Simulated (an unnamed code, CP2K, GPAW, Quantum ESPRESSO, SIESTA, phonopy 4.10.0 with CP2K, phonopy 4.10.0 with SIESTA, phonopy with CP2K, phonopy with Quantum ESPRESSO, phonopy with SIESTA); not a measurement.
# LiTi (Pm-3m): frozen phonons in the unit cell, part 2 of 2

Aim: the zone-centre modes of LiTi (Pm-3m) from the forces on displaced atoms, in more than one program.

Quantum ESPRESSO 7.5; DFT LDA, scalar-relativistic, plane waves, PseudoDojo norm-conserving pseudopotentials (first level; the others are named where they enter).

So far, highest optical zone-centre mode (no LO-TO term) (cm⁻¹): step 5 (from forces to phonons, Quantum ESPRESSO LDA (own cell)) 440.

The structure was built from a prototype and need not be the compound's stable phase.

### Step 8. Force constants by phonopy, SIESTA LDA DZP (own cell)

Level of this step: DFT LDA, numerical atomic orbitals (DZP), PseudoDojo norm-conserving pseudopotentials converted to PSML (phonopy 4.10.0 with SIESTA).

phonons.py

```python
import numpy as np
import phonopy

ph = phonopy.load('phonopy_disp.yaml', produce_fc=False, is_nac=False)
f = np.load('forces.npy')
ph.forces = f - f.mean(axis=1, keepdims=True)
ph.produce_force_constants()
ph.symmetrize_force_constants()
ph.run_qpoints([[0, 0, 0]])
print('THz', np.round(ph.qpoints.frequencies[0], 3))
ph.set_irreps([0, 0, 0], degeneracy_tolerance=0.05)
ph.show_irreps()
```

Run with:

```bash
$ python phonons.py
```

What it wrote:

```text
THz [-0.    -0.    -0.    13.243 13.243 13.243]

-------------------------------
  Irreducible representations
-------------------------------
q-point: [0. 0. 0.]
Point group: m-3m
Point group at q-point: m-3m

Original rotation matrices:

     1         2         3         4         5         6
 --------  --------  --------  --------  --------  --------
  1  0  0  -1  0  0   0 -1  0   0  1  0  -1  0  0   1  0  0
  0  1  0   0 -1  0   1  0  0  -1  0  0   0 -1  0   0  1  0
  0  0  1   0  0 -1   0  0  1   0  0 -1   0  0  1   0  0 -1

     7         8         9        10        11        12
 --------  --------  --------  --------  --------  --------
  0  1  0   0 -1  0   1  0  0  -1  0  0   0 -1  0   0  1  0
 -1  0  0   1  0  0   0 -1  0   0  1  0  -1  0  0   1  0  0
  0  0  1   0  0 -1   0  0 -1   0  0  1   0  0 -1   0  0  1

    13        14        15        16        17        18
 --------  --------  --------  --------  --------  --------
 -1  0  0   1  0  0   0  1  0   0 -1  0   0  0  1   0  0 -1
  0  1  0   0 -1  0   1  0  0  -1  0  0   1  0  0  -1  0  0
  0  0 -1   0  0  1   0  0 -1   0  0  1   0  1  0   0 -1  0

    19        20        21        22        23        24
 --------  --------  --------  --------  --------  --------
  0  0  1   0  0 -1   0  0  1   0  0 -1   0  0  1   0  0 -1
  0 -1  0   0  1  0  -1  0  0   1  0  0   0  1  0   0 -1  0
  1  0  0  -1  0  0   0 -1  0   0  1  0  -1  0  0   1  0  0

    25        26        27        28        29        30
 --------  --------  --------  --------  --------  --------
  0  0 -1   0  0  1   0  0 -1   0  0  1   0  0 -1   0  0  1
  1  0  0  -1  0  0   0 -1  0   0  1  0  -1  0  0   1  0  0
  0 -1  0   0  1  0  -1  0  0   1  0  0   0  1  0   0 -1  0

    31        32        33        34        35        36
 --------  --------  --------  --------  --------  --------
  0  0 -1   0  0  1   0  1  0   0 -1  0   1  0  0  -1  0  0
[...]
37        38        39        40        41        42
 --------  --------  --------  --------  --------  --------
[...]
43        44        45        46        47        48
 --------  --------  --------  --------  --------  --------
[...]
Transformation matrix:

 1.000  0.000  0.000
 0.000  1.000  0.000
 0.000  0.000  1.000

Rotation matrices after transformation matrix:

     E         i        C4        S4       C4^2       sgh
 --------  --------  --------  --------  --------  --------
[...]
C4        S4       C4^2       sgh       C2        sgd
 --------  --------  --------  --------  --------  --------
[...]
C4^2       sgh       C2        sgd       C3        S6
 --------  --------  --------  --------  --------  --------
[...]
C2        sgd       C3        S6        C4        S4
 --------  --------  --------  --------  --------  --------
[...]
C3        S6        C2        sgd       C3        S6
 --------  --------  --------  --------  --------  --------
[...]
C4        S4        C3        S6        C4        S4
 --------  --------  --------  --------  --------  --------
[...]
0  1  0   0 -1  0   0  0  1   0  0 -1   0  0  1   0  0 -1
  1  0  0  -1  0  0   1  0  0  -1  0  0   0 -1  0   0  1  0

    C3        S6        C2        sgd       C3        S6
 --------  --------  --------  --------  --------  --------
  0 -1  0   0  1  0  -1  0  0   1  0  0   0 -1  0   0  1  0
  0  0  1   0  0 -1   0  0  1   0  0 -1   0  0 -1   0  0  1
 -1  0  0   1  0  0   0  1  0   0 -1  0   1  0  0  -1  0  0

    C2        sgd       C3        S6        C4        S4
 --------  --------  --------  --------  --------  --------
 -1  0  0   1  0  0   0  1  0   0 -1  0   1  0  0  -1  0  0
  0  0 -1   0  0  1   0  0 -1   0  0  1   0  0 -1   0  0  1
  0 -1  0   0  1  0  -1  0  0   1  0  0   0  1  0   0 -1  0

Character table:

  1 (  -0.000): T1u
    ( 3,   0.0) ( 3, 180.0) ( 1,   0.0) ( 1, 180.0) ( 1, 180.0) ( 1,   0.0)
    ( 1,   0.0) ( 1, 180.0) ( 1, 180.0) ( 1,   0.0) ( 1, 180.0) ( 1,   0.0)
    ( 1, 180.0) ( 1,   0.0) ( 1, 180.0) ( 1,   0.0) ( 0,   0.0) ( 0,   0.0)
    ( 1, 180.0) ( 1,   0.0) ( 0,   0.0) ( 0,   0.0) ( 1,   0.0) ( 1, 180.0)
    ( 0,   0.0) ( 0,   0.0) ( 1, 180.0) ( 1,   0.0) ( 0,   0.0) ( 0,   0.0)
    ( 1,   0.0) ( 1, 180.0) ( 0,   0.0) ( 0,   0.0) ( 1,   0.0) ( 1, 180.0)
    ( 0,   0.0) ( 0,   0.0) ( 1, 180.0) ( 1,   0.0) ( 0,   0.0) ( 0,   0.0)
    ( 1, 180.0) ( 1,   0.0) ( 0,   0.0) ( 0,   0.0) ( 1,   0.0) ( 1, 180.0)

  4 (  13.243): T1u
    ( 3,   0.0) ( 3, 180.0) ( 1,   0.0) ( 1, 180.0) ( 1, 180.0) ( 1,   0.0)
    ( 1,   0.0) ( 1, 180.0) ( 1, 180.0) ( 1,   0.0) ( 1, 180.0) ( 1,   0.0)
    ( 1, 180.0) ( 1,   0.0) ( 1, 180.0) ( 1,   0.0) ( 0,   0.0) ( 0,   0.0)
    ( 1, 180.0) ( 1,   0.0) ( 0,   0.0) ( 0,   0.0) ( 1,   0.0) ( 1, 180.0)
    ( 0,   0.0) ( 0,   0.0) ( 1, 180.0) ( 1,   0.0) ( 0,   0.0) ( 0,   0.0)
    ( 1,   0.0) ( 1, 180.0) ( 0,   0.0) ( 0,   0.0) ( 1,   0.0) ( 1, 180.0)
    ( 0,   0.0) ( 0,   0.0) ( 1, 180.0) ( 1,   0.0) ( 0,   0.0) ( 0,   0.0)
    ( 1, 180.0) ( 1,   0.0) ( 0,   0.0) ( 0,   0.0) ( 1,   0.0) ( 1, 180.0)
```

Numbers from this step:

```
highest optical zone-centre mode (no LO-TO term) : 441.7 cm⁻¹
lowest optical zone-centre mode                  : 441.7 cm⁻¹
```

No LO-TO term; unit eigenvectors of the mass-weighted matrix. The modes at Γ (shares of kinetic energy by element, %):

```csv
mode,frequency (cm⁻¹),symmetry,Li %,Ti %
1,0.0,T1u,13,87
2,0.0,T1u,13,87
3,0.0,T1u,13,87
4,441.7,T1u,87,13
5,441.7,T1u,87,13
6,441.7,T1u,87,13
```

The highest optical mode goes from 439.6 cm⁻¹ in the first level to 441.7 cm⁻¹, in a cell 0.8 % smaller, which alone would push it that way.

### Step 9. Side by side: Quantum ESPRESSO LDA PseudoDojo 76 (own cell) and SIESTA LDA DZP (own cell)

Modes are matched by rank at each shared wavevector, so modes of unlike symmetry can be paired where their order differs.

Worked out from the results:

```
root-mean-square difference : 2.12 cm⁻¹
largest difference          : 2.12 cm⁻¹
```

Mode numbers are those of the first run; the acoustic modes at Γ are left out. Frequencies side by side, by row:

```csv
q (reciprocal lattice),mode,Quantum ESPRESSO LDA PseudoDojo 76 (own cell) (cm⁻¹),SIESTA LDA DZP (own cell) (cm⁻¹)
0 0 0,4,439.6,441.7
0 0 0,5,439.6,441.7
0 0 0,6,439.6,441.7
```

The largest difference on the solved modes is 2.1 cm⁻¹, 0.48 % of the first level's highest frequency.

### Step 10. Displaced cells, GPAW LDA szp(dzp)

Atomic orbitals (szp(dzp)) on a grid make a smaller and less complete basis than plane waves.

This step: DFT LDA, scalar-relativistic, numerical atomic orbitals (szp(dzp)), GPAW PAW setups (GPAW 26.7.0).

forces.py

```python
import os
import numpy as np
from ase.io import read, write
from gpaw import GPAW, FermiDirac
from glob import glob
from ase.parallel import parprint, world

def calculator(label):
    return GPAW(mode='lcao', basis='szp(dzp)', h=0.14, xc='LDA', kpts={'size': (14, 14, 14), 'gamma': True},
                occupations=FermiDirac(0.1), convergence={'density': 1e-7}, maxiter=200, txt=label + '.txt')

forces = []
for name in sorted(glob('POSCAR-*')):
    atoms = read(name, format='vasp')
    atoms.calc = calculator(name.replace('POSCAR', 'disp'))
    forces.append(atoms.get_forces())
    parprint(name, 'energy', round(atoms.get_potential_energy(), 6), 'eV  largest force', round(float(abs(forces[-1]).max()), 5), 'eV/A', flush=True)
if world.rank == 0:
    np.save('forces.npy', np.array(forces))
```

POSCAR

```
Li Ti
 1.0000000000000000
     3.0934529000000008    0.0000000000000000    0.0000000000000000
     0.0000000000000000    3.0934529000000008    0.0000000000000000
     0.0000000000000000    0.0000000000000000    3.0934529000000008
 Li  Ti 
   1   1
Direct
  0.0000000000000000  0.0000000000000000  0.0000000000000000
  0.5000000000000000  0.5000000000000000  0.5000000000000000
```

displace.py

```python
import phonopy
from phonopy.interface.calculator import read_crystal_structure, write_supercells_with_displacements

cell, info = read_crystal_structure('POSCAR', interface_mode='vasp')
ph = phonopy.Phonopy(cell, supercell_matrix=[1, 1, 1], primitive_matrix='P')
ph.generate_displacements(distance=0.02)
write_supercells_with_displacements('vasp', ph.supercell, ph.supercells_with_displacements)
ph.save('phonopy_disp.yaml')
print(len(ph.supercells_with_displacements), 'displaced supercells of', len(ph.supercell), 'atoms')
```

Run with:

```bash
$ python displace.py
$ mpirun -n 2 gpaw python forces.py
```

What it wrote:

```text

```

The run was cut off at its time limit.

The time allotted to this level ran out, so this level gives no phonons.

### Step 11. Forces on displaced atoms, CP2K GFN1-xTB

Extended tight binding keeps a minimal basis and fitted matrix elements, to save cost against DFT; its parameters were fitted to molecules.

This step: GFN1-xTB tight binding, periodic (CP2K 2026.2).

forces.py

```python
import os
import numpy as np
from ase.io import read, write
from ase.calculators.cp2k import CP2K
from glob import glob

INP = '''&FORCE_EVAL
 &DFT
  &QS
   METHOD xTB
   EPS_DEFAULT 1E-12
   &XTB
    GFN_TYPE 1
    DO_EWALD T
    CHECK_ATOMIC_CHARGES F
   &END
  &END
  &POISSON
   &EWALD
    EWALD_TYPE SPME
    ALPHA 1.0
    GMAX 75
   &END
  &END
  &KPOINTS
   SCHEME MONKHORST-PACK 14 14 14
   GAMMA_CENTERED T
  &END
  &SCF
   EPS_SCF 1E-6
   SCF_GUESS ATOMIC
   ADDED_MOS 8
   &DIAGONALIZATION
   &END
   &MIXING
    METHOD BROYDEN_MIXING
    ALPHA 0.2
    NBUFFER 10
   &END
   &SMEAR
    METHOD FERMI_DIRAC
    ELECTRONIC_TEMPERATURE 1160
   &END
  &END
 &END
&END'''

def calculator(label):
    return CP2K(command='mpirun -n 2 cp2k.psmp -s', label=label, xc=None, basis_set=None, basis_set_file=None, potential_file=None,
                pseudo_potential=None, cutoff=None, max_scf=200, poisson_solver=None, stress_tensor=False, print_level='MEDIUM', inp=INP)

forces = []
for name in sorted(glob('POSCAR-*')):
    atoms = read(name, format='vasp')
    atoms.calc = calculator(name.replace('POSCAR', 'disp'))
    forces.append(atoms.get_forces())
    print(name, 'energy', round(atoms.get_potential_energy(), 6), 'eV  largest force', round(float(abs(forces[-1]).max()), 5), 'eV/A', flush=True)
    atoms.calc.close()
np.save('forces.npy', np.array(forces))
```

POSCAR is that of step 10.

displace.py: that of step 10 with these lines changed.

```diff
@@ -5,3 +5,3 @@
 ph = phonopy.Phonopy(cell, supercell_matrix=[1, 1, 1], primitive_matrix='P')
-ph.generate_displacements(distance=0.02)
+ph.generate_displacements(distance=0.03)
 write_supercells_with_displacements('vasp', ph.supercell, ph.supercells_with_displacements)
```

Run with:

```bash
$ python displace.py
$ python forces.py
```

What it wrote:

```text
POSCAR-001 energy -46.005205 eV  largest force 0.06622 eV/A
POSCAR-002 energy -46.005205 eV  largest force 0.06622 eV/A
```

Numbers from this step:

```
net force left over, by displaced cell : 0, 0 eV/Å
```

The largest force component is 0.066 eV/Å.

### Step 12. From forces to phonons, CP2K GFN1-xTB

phonons.py is that of step 8.

Run with:

```bash
$ python phonons.py
```

What it wrote:

```text
THz [-0.    -0.     0.     9.433  9.433  9.433]

-------------------------------
  Irreducible representations
-------------------------------
q-point: [0. 0. 0.]
Point group: m-3m
Point group at q-point: m-3m

Original rotation matrices:

     1         2         3         4         5         6
 --------  --------  --------  --------  --------  --------
  1  0  0  -1  0  0   0 -1  0   0  1  0  -1  0  0   1  0  0
  0  1  0   0 -1  0   1  0  0  -1  0  0   0 -1  0   0  1  0
  0  0  1   0  0 -1   0  0  1   0  0 -1   0  0  1   0  0 -1

     7         8         9        10        11        12
 --------  --------  --------  --------  --------  --------
[...]
13        14        15        16        17        18
 --------  --------  --------  --------  --------  --------
[...]
37        38        39        40        41        42
[...]
43        44        45        46        47        48
[...]
Transformation matrix:

 1.000  0.000  0.000
 0.000  1.000  0.000
 0.000  0.000  1.000

[...]
C4        S4       C4^2       sgh       C2        sgd
[...]
C4^2       sgh       C2        sgd       C3        S6
[...]
C2        sgd       C3        S6        C4        S4
[...]
C3        S6        C2        sgd       C3        S6
[...]
C4        S4        C3        S6        C4        S4
[...]
C3        S6        C2        sgd       C3        S6
 --------  --------  --------  --------  --------  --------
[...]
C2        sgd       C3        S6        C4        S4
 --------  --------  --------  --------  --------  --------
[...]
0  0 -1   0  0  1   0  0 -1   0  0  1   0  0 -1   0  0  1
  0 -1  0   0  1  0  -1  0  0   1  0  0   0  1  0   0 -1  0

Character table:

  1 (  -0.000): T1u
    ( 3,   0.0) ( 3, 180.0) ( 1,   0.0) ( 1, 180.0) ( 1, 180.0) ( 1,   0.0)
    ( 1,   0.0) ( 1, 180.0) ( 1, 180.0) ( 1,   0.0) ( 1, 180.0) ( 1,   0.0)
    ( 1, 180.0) ( 1,   0.0) ( 1, 180.0) ( 1,   0.0) ( 0,   0.0) ( 0,   0.0)
[...]
4 (   9.433): T1u
[...]
( 0,   0.0) ( 0,   0.0) ( 1, 180.0) ( 1,   0.0) ( 0,   0.0) ( 0,   0.0)
    ( 1, 180.0) ( 1,   0.0) ( 0,   0.0) ( 0,   0.0) ( 1,   0.0) ( 1, 180.0)
```

Worked out from the results:

```
highest optical zone-centre mode (no LO-TO term) : 314.7 cm⁻¹
lowest optical zone-centre mode                  : 314.7 cm⁻¹
```

No LO-TO term; unit eigenvectors of the mass-weighted matrix. Modes at Γ, with each element's share of the kinetic energy:

```csv
mode,frequency (cm⁻¹),symmetry,Li %,Ti %
1,0.0,T1u,13,87
2,0.0,T1u,13,87
3,0.0,T1u,13,87
4,314.7,T1u,87,13
5,314.7,T1u,87,13
6,314.7,T1u,87,13
```

The highest optical mode goes from 440 cm⁻¹ in the first level to 315 cm⁻¹ in the same cell, which was relaxed with LDA and not with GFN1-xTB.

### Step 13. Side by side: Quantum ESPRESSO LDA PseudoDojo 76 (own cell) and CP2K GFN1-xTB

Numbers from this step:

```
root-mean-square difference : 124.9 cm⁻¹
largest difference          : 124.9 cm⁻¹
```

Optical modes, paired by symmetry label. Frequencies side by side, by row:

```csv
q (reciprocal lattice),mode,Quantum ESPRESSO LDA PseudoDojo 76 (own cell) (cm⁻¹),CP2K GFN1-xTB (cm⁻¹)
0 0 0,4,439.6,314.7
0 0 0,5,439.6,314.7
0 0 0,6,439.6,314.7
```

The largest difference on the solved modes is 124.9 cm⁻¹, 28 % of the first level's highest frequency, on a mode that goes from 440 to 315 cm⁻¹.

### Step 14. The ladder

Results are set side by side.

Optical modes at the zone centre, no LO-TO term. Levels:

```csv
level,volume (Å³/atom),highest (cm⁻¹),median (cm⁻¹),lowest optical (cm⁻¹),imaginary modes
Quantum ESPRESSO LDA PseudoDojo 76 (own cell),14.8,439.6,439.6,439.6,0
SIESTA LDA DZP (own cell),14.68,441.7,441.7,441.7,0
CP2K GFN1-xTB,14.8,314.7,314.7,314.7,0
```

The highest mode spans 314.7 to 441.7 cm⁻¹ over the rows.

### Step 15. Results

| Quantity | Value |
| --- | --- |
| space group after relaxation | Pm-3m |
| highest and lowest optical mode, Quantum ESPRESSO LDA PseudoDojo 76 (own cell) | 440 and 440 cm⁻¹ |
| highest and lowest optical mode, SIESTA LDA DZP (own cell) | 442 and 442 cm⁻¹ |
| highest and lowest optical mode, CP2K GFN1-xTB | 315 and 315 cm⁻¹ |
| highest optical zone-centre mode (no LO-TO term) (first level) | 439.6 cm⁻¹ |

In words: With Quantum ESPRESSO LDA the optical modes of LiTi at the zone centre lie at 440 cm⁻¹, so it is stable at Γ. In the first level's cell, CP2K GFN1-xTB misses Quantum ESPRESSO LDA PseudoDojo 76 by 28 % of its highest frequency (root mean square). Each in its own relaxed cell, SIESTA LDA DZP misses Quantum ESPRESSO LDA PseudoDojo 76 by 0.48 % of its highest frequency (root mean square). SIESTA LDA DZP (own cell) and CP2K GFN1-xTB stand 29 % apart by the same measure. The levels ran on unlike k meshes (12×12×12 and 14×14×14), which enters the differences in a metal. Where modes are paired by rank, a crossing of modes can hide larger changes than these shares show. No phonons were obtained from GPAW LDA szp(dzp). No row of the table has an imaginary mode at the zone centre; other wavevectors were not solved. Fitted and semiempirical models are trusted only near the systems that they were fitted to. These are harmonic frequencies at zero temperature: anharmonic shifts and linewidths and thermal expansion are left out. In a metal the frequencies hang on the k mesh and the smearing, most of all near Kohn anomalies. The runs are without spin polarisation, although the cell has an odd electron count or an open d or f shell, so a magnetic state was not tested. The structure is a hypothetical one, built on a prototype. The electrons are smeared by 0.0999611 and 0.1 eV in the forces, which acts like an electron temperature; in a metal or semimetal, modes can move by several per cent with it and with the k mesh.

[Host names and launcher messages were left out of these logs when they were recorded.]

[Logs are printed without paths, hosts, clocks, repeated set-up lines and the standing remarks that a program may print on its own settings, such as how far it seeks lower states.]

[Hosts, paths, dates, database ids (printed as entryN), source tags and the programs' standing remarks are cut or masked in the printed files.]
